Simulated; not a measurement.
## How fast states decay through LaYI2O2

Aim: relax a made-up compound, LaYI2O2, and see how good a tunnel barrier it would be. It is built by putting Y for part of the La in the LaIO structure of space group P4/nmm, with the volume rescaled by atomic radii. The parent structure comes from the Materials Project.

Calculated with an electronic-structure code; r2SCAN DFT, plane waves, PAW files, in the first sound run; inputs show where later runs differ.

The structure was built from a prototype and need not be the compound's stable phase.

### 1. The structure

Symmetry: P4mm, No. 99, tetragonal system. The conventional cell has a = 4.100 Å, b = 4.100 Å, c = 9.521 Å, α = 90.00°, β = 90.00°, γ = 90.00°. Nearest to Y lie 4 O at 2.36 Å and 5 I at 3.45 to 4.20 Å and 4 La at 3.72 Å and 4 Y at 4.10 Å. La has 4 O at 2.36 Å and 5 I at 3.45 to 4.20 Å and 4 Y at 3.72 Å and 4 La at 4.10 Å nearest. I has 4 Y at 3.45 Å and 1 La at 4.20 Å nearest. Nearest to I lie 4 La at 3.45 Å and 1 Y at 4.20 Å. Nearest to O lie 2 La at 2.36 Å and 2 Y at 2.36 Å. It derives from LaIO. Y for part of the La in the LaIO structure of space group P4/nmm. Farther neighbours and most contacts between anions are not listed.

### 2. Cell and atoms at rest

The substituted atoms don't fit the parent's cell, so cell and atoms relax together. A small smearing keeps the run stable in case the gap closes on the way.

input.yaml

```yaml
crystal:
  lattice:
    - [4.0997314617, 0.0, 0.0]
    - [0.0, 4.0997314617, 0.0]
    - [0.0, 0.0, 9.521445699]
  atoms:
    - { symbol: "Y", position: [0.0, 0.5, 0.87718183] }
    - { symbol: La, position: [0.5, 0.0, 0.12281817] }
    - { symbol: I, position: [0.5, 0.0, 0.68140038] }
    - { symbol: I, position: [0.0, 0.5, 0.31859962] }
    - { symbol: O, position: [0.0, 0.0, 0.0] }
    - { symbol: O, position: [0.5, 0.5, 0.0] }
kpoints:
  mp_grid: { grid: [6, 6, 2] }
scf:
  occupations: { method: gaussian, width: 0.03 }
hamiltonian:
  xc: r2scan
output:
  forces: true
  stress: true
relax:
  f_tol: 0.02
  max_steps: 60
  cell: {}
```

Command:

```sh
dft run input.yaml --threads 2 --pin off --max-ram 4096MiB --backend cpu --events-out ev --progress --plain --runs-dir out
```

Numbers of over 12 decimals in the logs are rounded to 6 here.

Log:

```text
Engine: dft, aarch64-unknown-linux-gnu
Pseudopotentials: kind: paw
Pseudopotential: Y, paw, valence charge 11, recommended cutoff 500 eV (meta_gga), Y.paw
Pseudopotential: La, paw, valence charge 11, recommended cutoff 500 eV (meta_gga), La.paw
Pseudopotential: I, paw, valence charge 17, recommended cutoff 500 eV (meta_gga), I.paw
Pseudopotential: O, paw, valence charge 6, recommended cutoff 500 eV (meta_gga), O.paw
Functional definition: r2SCAN
  parameter k0 = 0.174
  parameter k1 = 0.065
  parameter a1 = 4.9479
  exchange = r2scan_x(k0 = k0, k1 = k1, a1 = a1)
  correlation = r2scan_c
Crystal: 6 atoms, lattice volume = 160.035 Å³
Basis set: ecut = 500 eV, 4075 PW (Γ), exchange–correlation on 120×120×288 points (64 copies of the dense FFT grid, shifted against one another)
Bands: 41, of which v1, the nominal top of the filled ones, is band 34 counted from 1 (33 counted from 0)
Symmetry: 8 space group operations
Space group: P4mm (ITA 99), of the structure as read, at distance tolerance 5.4e-5 Å
k-points: 20 of 72
Non-local potential: Y, projectors of the file, l = 0: 3, l = 1: 2, l = 2: 2, l = 3: 1
Non-local potential: La, projectors of the file, l = 0: 3, l = 1: 2, l = 2: 2, l = 3: 3
Non-local potential: I, projectors of the file, l = 0: 2, l = 1: 2, l = 2: 2, l = 3: 2
Non-local potential: O, projectors of the file, l = 0: 2, l = 1: 2, l = 2: 1
PAW form: soft (Blöchl's): semilocal exchange-correlation on the pseudo side does not see the compensation charge
PAW frozen core: Y, regenerated for the run's functional (the file was generated under x = pbe(κ = 0.804, μ = 0.219515), c = pbe(β = 0.066725))
PAW frozen core: La, regenerated for the run's functional (the file was generated under x = pbe(κ = 0.804, μ = 0.219515), c = pbe(β = 0.066725))
PAW frozen core: I, regenerated for the run's functional (the file was generated under x = pbe(κ = 0.804, μ = 0.219515), c = pbe(β = 0.066725))
PAW frozen core: O, regenerated for the run's functional (the file was generated under x = pbe(κ = 0.804, μ = 0.219515), c = pbe(β = 0.066725))
PAW one-centre angular grid: Y, 590 points (default); XC on 160 Gauss nodes
PAW one-centre angular grid: La, 974 points (default); XC on 160 Gauss nodes
PAW one-centre angular grid: I, 590 points (default); XC on 160 Gauss nodes
PAW one-centre angular grid: O, 302 points (default); XC on 160 Gauss nodes
Initial density: superposition of atomic densities (neutral atoms: chi_scale 0, normalization atom), corrected by the library's trained network
Initial wavefunctions: pseudopotential atomic-orbital guess
Functional: x = r2scan, c = r2scan; τ floored in thin density (d = 2e-4 eV/Å³)
SCF iter   1: F=—  HF=-26330.285220 eV  |F-HF|=—  |Δ(HF+E_count)|=         —  Δρ=8.14e-3  dr2=1.59e-1  dr2_τ=1.47e-1  ethr=1.77e-3  ⟨swp⟩=8.4  Hψ=3955  notcnv=0
preconditioner: auto → Resta (q_TF=auto, 2.366 Å⁻¹)  ε∞=3.4  [insulator: Δε(μ)=3.892 eV  Ē_g=11.674 eV  σ=0.030 eV  W_gap=1.00  n_scr=38 (ndim 8)  ℏωp=18.1 eV  f_vac=0.095  D(μ)=0.00/eV (n_scr^D=0)  ε∞_Penn≈3.4]
SCF iter   2: F=—  HF=-26330.381781 eV  |F-HF|=—  |Δ(HF+E_count)|=   9.66e-2  Δρ=4.01e-3  dr2=1.68e-2  dr2_τ=4.63e-3  ethr=2.33e-4  ⟨swp⟩=4.2  Hψ=1716  notcnv=0  defer=41
SCF iter   3: F=—  HF=-26330.379710 eV  |F-HF|=—  |Δ(HF+E_count)|=   2.07e-3  Δρ=1.46e-3  dr2=3.69e-3  dr2_τ=2.84e-4  ethr=2.46e-5  ⟨swp⟩=4.5  Hψ=1420  notcnv=0  defer=21
automatic band count: iteration 3 solves 40 bands in place of 41: the levels show a gap, and the empty bands left out lie too high to hold charge; the band table lists the bands solved (type scf.n_extra_bands for more)
SCF iter   4: F=—  HF=-26330.379538 eV  |F-HF|=—  |Δ(HF+E_count)|=   1.71e-4  Δρ=4.73e-4  dr2=2.31e-4  dr2_τ=3.07e-5  ethr=5.43e-6  ⟨swp⟩=3.7  Hψ=1430  notcnv=0  defer=21
SCF iter   5: F=—  HF=-26330.379590 eV  |F-HF|=—  |Δ(HF+E_count)|=   5.19e-5  Δρ=1.17e-4  dr2=2.55e-5  dr2_τ=1.89e-6  ethr=3.40e-7  ⟨swp⟩=2.0  Hψ=1271  notcnv=0  defer=21
SCF iter   6: F=—  HF=-26330.379590 eV  |F-HF|=—  |Δ(HF+E_count)|=   6.98e-7  Δρ=2.01e-5  dr2=7.64e-7  dr2_τ=4.91e-8  ethr=3.76e-8  ⟨swp⟩=2.0  Hψ=1246  notcnv=0  defer=21
SCF iter   7: F=—  HF=-26330.379590 eV  |F-HF|=—  |Δ(HF+E_count)|=   4.45e-7  Δρ=7.96e-6  dr2=1.34e-7  dr2_τ=8.12e-9  ethr=1.47e-10  ⟨swp⟩=5.0  Hψ=3283  notcnv=0
SCF iter   8: F=-26330.379590 eV  HF=-26330.379590 eV  |F-HF|=5.09e-11  |Δ(HF+E_count)|=   1.81e-8  Δρ=1.37e-6  dr2=3.64e-9  dr2_τ=2.19e-10  ethr=1.47e-10  ⟨swp⟩=4.6  Hψ=2546  notcnv=0
SCF 1 converged in 8 iterations: F = -26330.379590 eV  dr2 = 3.64e-9
  greatest PAW one-centre occupation: 0.999 electrons in one spin orbital (limit 2), on the I atom at site 3 (counted from 0), in its partial waves of l = 2
relax step   1: F+E_penalty+E_count = -26330.37959019 eV  Δ(F+E_penalty+E_count) = +0.000e0 eV  max|allowed force component| = 1.674e0 eV/Å  Δτ_max = 0.0000 Å  P = -2.094 GPa  Ω = 160.035 Å³  (8 SCF iters, dr2 threshold 1.00e-7 eV, accepted)
Crystal: 6 atoms, lattice volume = 155.425 Å³
Basis set: ecut = 500 eV, 3963 PW (Γ), exchange–correlation on 120×120×288 points (64 copies of the dense FFT grid, shifted against one another)
Initial density: handed on by an earlier stage of this run
Initial wavefunctions: those handed on with the density
iter 1 solved again at ethr=3.84e-4 eV; its pass at ethr=3.10e-3 eV (dr2=2.61e-1 eV) is discarded
SCF iter   1: F=—  HF=-26330.263635 eV  |F-HF|=—  |Δ(HF+E_count)|=         —  Δρ=1.18e-2  dr2=2.67e-1  dr2_τ=2.45e0  ethr=3.84e-4  ⟨swp⟩=1.6  Hψ=5322  notcnv=0
automatic band count: iteration 1 solves 39 bands in place of 41: the levels show a gap, and the empty bands left out lie too high to hold charge; the band table lists the bands solved (type scf.n_extra_bands for more)
preconditioner: auto → Resta (q_TF=auto, 2.377 Å⁻¹)  ε∞=3.7  [insulator: Δε(μ)=3.196 eV  Ē_g=11.050 eV  σ=0.030 eV  W_gap=1.00  n_scr=38 (ndim 8)  ℏωp=18.3 eV  f_vac=0.088  D(μ)=0.00/eV (n_scr^D=0)  ε∞_Penn≈3.7]
SCF iter   2: F=—  HF=-26330.410054 eV  |F-HF|=—  |Δ(HF+E_count)|=   1.46e-1  Δρ=4.82e-3  dr2=2.90e-2  dr2_τ=5.29e-3  ethr=3.84e-4  ⟨swp⟩=5.7  Hψ=1642  notcnv=0  defer=3
SCF iter   3: F=—  HF=-26330.406823 eV  |F-HF|=—  |Δ(HF+E_count)|=   3.23e-3  Δρ=2.08e-3  dr2=6.04e-3  dr2_τ=7.94e-4  ethr=4.27e-5  ⟨swp⟩=3.9  Hψ=1499  notcnv=0  defer=20
SCF iter   4: F=—  HF=-26330.406616 eV  |F-HF|=—  |Δ(HF+E_count)|=   2.07e-4  Δρ=6.90e-4  dr2=6.24e-4  dr2_τ=4.81e-5  ethr=8.88e-6  ⟨swp⟩=2.8  Hψ=1180  notcnv=0  defer=20
[...]
Basis set: ecut = 500 eV, 3987 PW (Γ), exchange–correlation on 120×120×288 points (64 copies of the dense FFT grid, shifted against one another)
iter 1 solved again at ethr=9.25e-5 eV; its pass at ethr=3.10e-3 eV (dr2=6.29e-2 eV) is discarded
SCF iter   1: F=—  HF=-26330.482107 eV  |F-HF|=—  |Δ(HF+E_count)|=         —  Δρ=6.50e-3  dr2=6.56e-2  dr2_τ=7.11e-1  ethr=9.25e-5  ⟨swp⟩=2.9  Hψ=4596  notcnv=0
automatic band count: iteration 1 solves 39 bands in place of 41: the levels show a gap, and the empty bands left out lie too high to hold charge; the band table lists the bands solved (type scf.n_extra_bands for more)
preconditioner: auto → Resta (q_TF=auto, 2.376 Å⁻¹)  ε∞=3.7  [insulator: Δε(μ)=3.678 eV  Ē_g=11.085 eV  σ=0.030 eV  W_gap=1.00  n_scr=38 (ndim 8)  ℏωp=18.3 eV  f_vac=0.080  D(μ)=0.00/eV (n_scr^D=0)  ε∞_Penn≈3.7]
SCF iter   2: F=—  HF=-26330.556017 eV  |F-HF|=—  |Δ(HF+E_count)|=   7.39e-2  Δρ=2.87e-3  dr2=9.30e-3  dr2_τ=1.29e-3  ethr=9.25e-5  ⟨swp⟩=5.5  Hψ=1539  notcnv=0  defer=2
SCF iter   3: F=—  HF=-26330.554842 eV  |F-HF|=—  |Δ(HF+E_count)|=   1.17e-3  Δρ=1.10e-3  dr2=1.43e-3  dr2_τ=2.41e-4  ethr=1.37e-5  ⟨swp⟩=4.3  Hψ=1414  notcnv=0  defer=1
SCF iter   4: F=—  HF=-26330.554911 eV  |F-HF|=—  |Δ(HF+E_count)|=   6.96e-5  Δρ=3.17e-4  dr2=1.21e-4  dr2_τ=9.18e-6  ethr=2.11e-6  ⟨swp⟩=2.3  Hψ=1201  notcnv=0
SCF iter   5: F=—  HF=-26330.554966 eV  |F-HF|=—  |Δ(HF+E_count)|=   5.50e-5  Δρ=1.11e-4  dr2=1.87e-5  dr2_τ=2.03e-6  ethr=1.78e-7  ⟨swp⟩=2.0  Hψ=1241  notcnv=0
SCF iter   6: F=—  HF=-26330.554972 eV  |F-HF|=—  |Δ(HF+E_count)|=   5.36e-6  Δρ=2.78e-5  dr2=1.29e-6  dr2_τ=4.95e-8  ethr=2.75e-8  ⟨swp⟩=2.0  Hψ=1161  notcnv=0
SCF iter   7: F=-26330.554973 eV  HF=-26330.554973 eV  |F-HF|=4.03e-8  |Δ(HF+E_count)|=   1.46e-6  Δρ=6.03e-6  dr2=6.84e-8  dr2_τ=2.43e-9  ethr=8.82e-10  ⟨swp⟩=5.0  Hψ=3061  notcnv=0
SCF 3 converged in 7 iterations: F = -26330.554973 eV  dr2 = 6.84e-8
relax step   3: F+E_penalty+E_count = -26330.55497313 eV  Δ(F+E_penalty+E_count) = -1.481e-1 eV  max|allowed force component| = 1.779e-1 eV/Å  Δτ_max = 0.0848 Å  P = -0.444 GPa  Ω = 155.965 Å³  energy of the carried Pulay correction = +1.020e-3 eV  (7 SCF iters, dr2 threshold 6.00e-7 eV, accepted)
[...]
relax step   4: F+E_penalty+E_count = -26330.55689445 eV  Δ(F+E_penalty+E_count) = -1.921e-3 eV  max|allowed force component| = 1.844e-1 eV/Å  Δτ_max = 0.0170 Å  P = +0.207 GPa  Ω = 155.675 Å³  energy of the carried Pulay correction = +1.093e-3 eV  (5 SCF iters, dr2 threshold 6.00e-7 eV, accepted)
[...]
relax step   5: F+E_penalty+E_count = -26330.55840181 eV  Δ(F+E_penalty+E_count) = -1.507e-3 eV  max|allowed force component| = 8.713e-3 eV/Å  Δτ_max = 0.0104 Å  P = +0.059 GPa  Ω = 156.028 Å³  energy of the carried Pulay correction = +1.003e-3 eV  (5 SCF iters, dr2 threshold 6.00e-7 eV, accepted)
[...]
relax step   6: F+E_penalty+E_count = -26330.55849898 eV  Δ(F+E_penalty+E_count) = -9.717e-5 eV  max|allowed force component| = 4.309e-3 eV/Å  Δτ_max = 0.0090 Å  P = +0.003 GPa  Ω = 156.662 Å³  energy of the carried Pulay correction = +8.431e-4 eV  (6 SCF iters, dr2 threshold 3.86e-8 eV, accepted)
Initial wavefunctions: pseudopotential atomic-orbital guess (no wavefunctions were taken with the density)
iter 1 solved again at ethr=7.14e-8 eV; its pass at ethr=3.10e-3 eV (dr2=4.85e-5 eV) is discarded
SCF iter   1: F=—  HF=-26330.557607 eV  |F-HF|=—  |Δ(HF+E_count)|=         —  Δρ=5.11e-5  dr2=3.99e-7  dr2_τ=1.90e-6  ethr=7.14e-8  ⟨swp⟩=4.8  Hψ=6224  notcnv=0
preconditioner: auto → Resta (q_TF=auto, 2.374 Å⁻¹)  ε∞=3.6  [insulator: Δε(μ)=3.735 eV  Ē_g=11.294 eV  σ=0.030 eV  W_gap=1.00  n_scr=38 (ndim 8)  ℏωp=18.3 eV  f_vac=0.093  D(μ)=0.00/eV (n_scr^D=0)  ε∞_Penn≈3.6]
SCF iter   2: F=—  HF=-26330.557614 eV  |F-HF|=—  |Δ(HF+E_count)|=   7.35e-6  Δρ=2.64e-5  dr2=1.27e-7  dr2_τ=1.69e-7  ethr=5.87e-10  ⟨swp⟩=2.0  Hψ=1287  notcnv=0
SCF iter   3: F=—  HF=-26330.557615 eV  |F-HF|=—  |Δ(HF+E_count)|=   8.85e-7  Δρ=8.50e-6  dr2=5.27e-8  dr2_τ=1.64e-8  ethr=1.87e-10  ⟨swp⟩=2.0  Hψ=1248  notcnv=0
SCF iter   4: F=—  HF=-26330.557615 eV  |F-HF|=—  |Δ(HF+E_count)|=   3.09e-8  Δρ=1.07e-6  dr2=1.89e-9  dr2_τ=1.53e-10  ethr=7.75e-11  ⟨swp⟩=2.0  Hψ=1180  notcnv=0
SCF iter   5: F=—  HF=-26330.557615 eV  |F-HF|=—  |Δ(HF+E_count)|=  3.75e-10  Δρ=4.92e-7  dr2=4.07e-10  dr2_τ=4.01e-11  ethr=2.77e-12  ⟨swp⟩=2.0  Hψ=1295  notcnv=0
SCF iter   6: F=—  HF=-26330.557615 eV  |F-HF|=—  |Δ(HF+E_count)|=  2.18e-11  Δρ=2.69e-7  dr2=1.03e-10  dr2_τ=7.01e-12  ethr=1.00e-12  ⟨swp⟩=2.2  Hψ=1039  notcnv=0
SCF iter   7: F=-26330.557615 eV  HF=-26330.557615 eV  |F-HF|=7.28e-12  |Δ(HF+E_count)|=  1.46e-11  Δρ=8.16e-8  dr2=8.67e-12  dr2_τ=5.71e-13  ethr=1.00e-12  ⟨swp⟩=4.2  Hψ=2715  notcnv=0
SCF 7 converged in 7 iterations: F = -26330.557615 eV  dr2 = 8.67e-12
relax step   7: F+E_penalty+E_count = -26330.55761486 eV  Δ(F+E_penalty+E_count) = +8.841e-4 eV  max|allowed force component| = 4.105e-3 eV/Å  Δτ_max = 0.0000 Å  P = +0.006 GPa  Ω = 156.662 Å³  stress off target by 1.20e-2 GPa  SCF on the basis re-selected at this cell (its energy is not comparable with the rows above)  (7 SCF iters)
basis re-selected at this cell: Δ(F+E_penalty+E_count) = +8.841e-4 eV, ΔP = +0.003 GPa vs the last step (what re-selecting the basis moved, of the pressure what is left beyond the Pulay correction that the steps carried, after the strain that the cell walked since its last selection, with what the two solves' SCF thresholds leave and, on support functions, any second-order correction that the steps lacked; it is no m [...]
SCF converged after 7 iterations
Free energy (F): -26330.557615 eV
Harris-Foulkes:  -26330.557615 eV  (|F-HF|=7.28e-12)
Internal energy: -26330.557615 eV  (E = F + TS)
E sigma→0 (E₀):  -26330.557615 eV
Fermi energy:    8.754541 eV
--- Per-component energies (eV) ---
  E_band       = -953.457421
  E_kinetic    = 1228.726698
  E_local      = -6269.678167  (includes V_loc(G=0)·N_el)
  E_nonlocal   = 58.081320
  E_hartree    = 2950.268694
  E_xc         = -692.542160
  E_vxc        = -877.945342  (∫ρ·V_xc dr)
  E_paw        = -18277.875268  (= ΣΔE_a)
  E_vpaw       = -1043.388506  (= ΣTr[D̂ρ^β])
  E_aug_tail   = 0.001980  (compensation charges beyond the density's cutoff)
  E_vtau       = 50.207149  (kinetic-family band-sum trace: ∫τ·v_τ [+ j·A + Jᵃ·Aᵃ] dr)
  E_ewald      = -5327.537494
  E_core_change = -0.003217  (= ΣΔE_core)
  E_smearing   = -0.000000  (= −TS)
  E_closure    = -0.000000  (closes the sum)
  Σ components = -26330.557615   (vs F -26330.557615, Δ=0.00e0)
--- Forces (eV/Å), atoms counted from 1 ---
  atom   1  Y      0.00000000    -0.00000000    -0.00266863
  atom   2  La     0.00000000    -0.00000000    -0.00410476
  atom   3  I     -0.00000000     0.00000000     0.00383741
  atom   4  I     -0.00000000     0.00000000     0.00019075
  atom   5  O      0.00000000     0.00000000     0.00137246
  atom   6  O     -0.00000000    -0.00000000     0.00137246
  max |Σ_I F_I| component: 3.21e-7 eV/Å
--- Stress (GPa, compression-positive) ---
        0.002709       0.000000      -0.000000
        0.000000       0.002709       0.000000
       -0.000000       0.000000       0.011968
  P = ⅓ Tr σ = 0.0058 GPa (0.058 kbar)
--- Relaxed structure (6 steps of the walk, 6 accepted, 1 SCFs on fresh bases) ---
  F+E_penalty+E_count = -26330.55761486 eV   max|allowed force component| = 4.105e-3 eV/Å   (the final SCF, on the basis selected at the relaxed cell)
  cell:  # Å, volume = 156.6619 Å³
    - [4.045438, 0, -2.368726762709004e-19]
    - [0, 4.045438, 0]
    - [-5.501263548015428e-19, 0, 9.572655]
  atoms:
    - { symbol: Y, position: [2.998010740179007e-18, 0.5, 0.883826] }
    - { symbol: La, position: [0.5, 0, 0.121779] }
    - { symbol: I, position: [0.5, 0, 0.685397] }
    - { symbol: I, position: [2.4529952482468702e-18, 0.5, 0.324036] }
    - { symbol: O, position: [-3.392663633934047e-18, 0, -0.00751874] }
    - { symbol: O, position: [0.5, 0.5, -0.00751874] }
```

Run time: 73 s. Hardware: 2 threads of Arm Neoverse V2, shared host; peak memory 0.7 GiB; 2.4 min of CPU time.

Relaxation path:

| step | energy less that of the first step (eV) | largest force component (eV/Å) | pressure (GPa) | volume (Å³) |
| --- | --- | --- | --- | --- |
| 1 | 0.0000 | 1.6741 | -2.09 | 160.03 |
| 2 | -0.0273 | 1.8326 | 1.62 | 155.42 |
| 3 | -0.1754 | 0.1779 | -0.44 | 155.96 |
| 4 | -0.1773 | 0.1844 | 0.21 | 155.68 |
| 5 | -0.1788 | 0.0087 | 0.06 | 156.03 |
| 6 | -0.1789 | 0.0043 | 0.00 | 156.66 |
| 7* | -0.1780 | 0.0041 | 0.01 | 156.66 |

Relaxation steps marked * repeat the geometry before them on a plane-wave basis chosen anew for their cell, so energy and pressure can jump there.

The run keeps the 8 symmetry operations that it works with, so distortions that break them were not tested.

| conventional cell, symmetrised | before | after | change |
| --- | --- | --- | --- |
| a (Å) | 4.100 | 4.045 | -1.3 % |
| b (Å) | 4.100 | 4.045 | -1.3 % |
| c (Å) | 9.521 | 9.573 | +0.5 % |
| volume (Å³/atom) | 26.67 | 26.11 | -2.1 % |

The atoms that moved most (Å, as changes of fractional coordinates times the final cell):

| atom | dx | dy | dz | length |
| --- | --- | --- | --- | --- |
| O6 | 0.000 | 0.000 | -0.072 | 0.072 |
| O5 | 0.000 | 0.000 | -0.072 | 0.072 |
| Y1 | 0.000 | 0.000 | 0.064 | 0.064 |
| I4 | 0.000 | 0.000 | 0.052 | 0.052 |
| I3 | 0.000 | 0.000 | 0.038 | 0.038 |
| La2 | 0.000 | 0.000 | -0.010 | 0.010 |

Final coordinates:

```cif
data_structure
_symmetry_space_group_name_H-M 'P 1'
_symmetry_Int_Tables_number 1
_cell_length_a 4.0454
_cell_length_b 4.0454
_cell_length_c 9.5727
_cell_angle_alpha 90.000
_cell_angle_beta 90.000
_cell_angle_gamma 90.000
_cell_volume 156.66
loop_
_atom_site_label
_atom_site_type_symbol
_atom_site_fract_x
_atom_site_fract_y
_atom_site_fract_z
_atom_site_occupancy
Y1 Y 0.00000 0.50000 0.88383 1
La2 La 0.50000 0.00000 0.12178 1
I3 I 0.50000 0.00000 0.68540 1
I4 I 0.00000 0.50000 0.32404 1
O5 O 0.00000 0.00000 0.99248 1
O6 O 0.50000 0.50000 0.99248 1
```

This step gave:

- free energy: -26330.5576 eV
- Fermi energy: 8.755 eV
- pressure: 0.005795 GPa

The largest force component on a free atom ends at 0.0041 eV/Å.

(Part 1 of 3 ends here.)

[Logs are printed without paths, hosts, clocks, repeated set-up lines and the standing remarks that a program may print on its own settings, such as how far it seeks lower states.]

[Hosts, paths, dates, database ids (printed as entryN), source tags and the programs' standing remarks are cut or masked in the printed files.]
